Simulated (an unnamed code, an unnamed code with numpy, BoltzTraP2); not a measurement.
# Ca2TeSe (invented, CuAu-ordered zincblende type): electron mobility, acoustic against temperature, fitted and tested on a withheld row

System: Ca2TeSe (invented, CuAu-ordered zincblende type), 1 Se, 1 Te and 2 Ca in the cell, space group P-4m2. Cell as run: a = 4.811, b = 4.811, c = 6.632 Å, angles 90.0, 90.0, 90.0°, 4 atoms. From the study “Ca2TeSe (invented, CuAu-ordered zincblende type): polar coupling, polarons and model mobilities”.

Method: DFT PBEsol, scalar-relativistic, plane waves, PAW (unnamed code). Settings shared by all rows: cutoff 420 eV. The relaxation-time mobilities include in-scattering, computed again from the inputs after a first pass without it. The continuum model cannot tell whether a carrier traps itself on a few atoms, as holes do in many halides and oxides. Two models stand side by side: the polaron model dresses the carrier and counts polar modes alone, while the relaxation-time model keeps the bare mass and adds acoustic and impurity scattering, so their mobilities need not agree. Hellwarth's formula also reads low where kT is well under the phonon energy, by about 3kT/2ħω. These are closed-form models on parabolic, isotropic bands, good for trends.

Models at n = N_ionised = 1e16 cm^-3; no intervalley or optical deformation scattering.

Results; the value marked ? is withheld:

| temperature (K) | electron mobility, acoustic (cm²/Vs) |
| --- | --- |
| 100 | 90000 |
| 150 | 49000 |
| 200 | 31800 |
| 300 | ? |
| 400 | 11300 |
| 500 | 8050 |
| 700 | 4860 |

What electron mobility, acoustic should the row at temperature = 300 K hold? Fit a suitable law to the other rows.

**Law.** Phonon-limited mobilities often follow a power of the temperature over a limited range, a straight line of ln μ against ln T. Only rows from 200 K up are used. In symbols, ln μ = c0 + c1 ln T, with electron mobility, acoustic in cm²/Vs.

**Fit.** Least squares on 4 rows: the means are 6.01388 for ln T and 9.2955 for ln μ; the sums about the means are Sxx = 0.841449 and Sxy = -1.26173. So c1 = Sxy/Sxx = -1.4995 and c0 = 9.2955 − c1 × 6.01388 = 18.313.

| temperature (K) | ln T | ln μ | computed | fit | computed − fit |
| --- | --- | --- | --- | --- | --- |
| 200 | 5.2983 | 10.3672 | 31800 | 31831.1 | -31.1 |
| 400 | 5.9915 | 9.3326 | 11300 | 11257.0 | 43.0 |
| 500 | 6.2146 | 8.9934 | 8050 | 8056.3 | -6.3 |
| 700 | 6.5511 | 8.4888 | 4860 | 4864.0 | -4.0 |

The exponent is c1 = -1.5, so μ goes as T^-1.5 over this range. This recovers the T^(−3/2) law that the deformation-potential formula has built in.

**Prediction.** At temperature = 300 K, ln T = 5.7038, the fit gives ln μ = 9.7602, so the law predicts 17329.3 cm²/Vs. The computed value is 17300 cm²/Vs, 29.3 below the prediction (0.2 % of it). The row lies between fitted rows, so this is an interpolation.

Measured cost of this study's runs, whether or not they are used above (PBEsol, Ca2TeSe, 4 atoms), all on 2 threads of Arm Neoverse V2, shared host:

| program | run | k-mesh | cutoff | dense mesh | runs | wall time |
| --- | --- | --- | --- | --- | --- | --- |
| unnamed code | SCF | 4×4×4 | 420 eV | – | 1 | 4.2 s |
| unnamed code | cell relaxation | 4×4×4 | 420 eV | – | 1 | 23 s |
| unnamed code | cell relaxation | 6×6×4 | 420 eV | – | 3 | 22 to 47 s each |
| unnamed code | SCF, dense-mesh levels and bands, from a saved state | 6×6×4 | 420 eV | 12×12×10 | 1 | 52 s |
| unnamed code | SCF and states at listed k-points, from a saved state | 6×6×4 | 420 eV | – | 1 | 56 s |
| BoltzTraP2 | BoltzTraP2 interpolation and integration | – | – | 12×12×10 | 1 | 3.3 s |
| unnamed code | relaxation of atoms and states at listed k-points | 6×6×4 | 420 eV | – | 6 | 21 to 37 s each |
| unnamed code | DFPT phonons | 6×6×4 | 420 eV | – | 1 | 3.8 min |

[Hosts, paths, dates, database ids (printed as entryN), source tags and the programs' standing remarks are cut or masked in the printed files.]
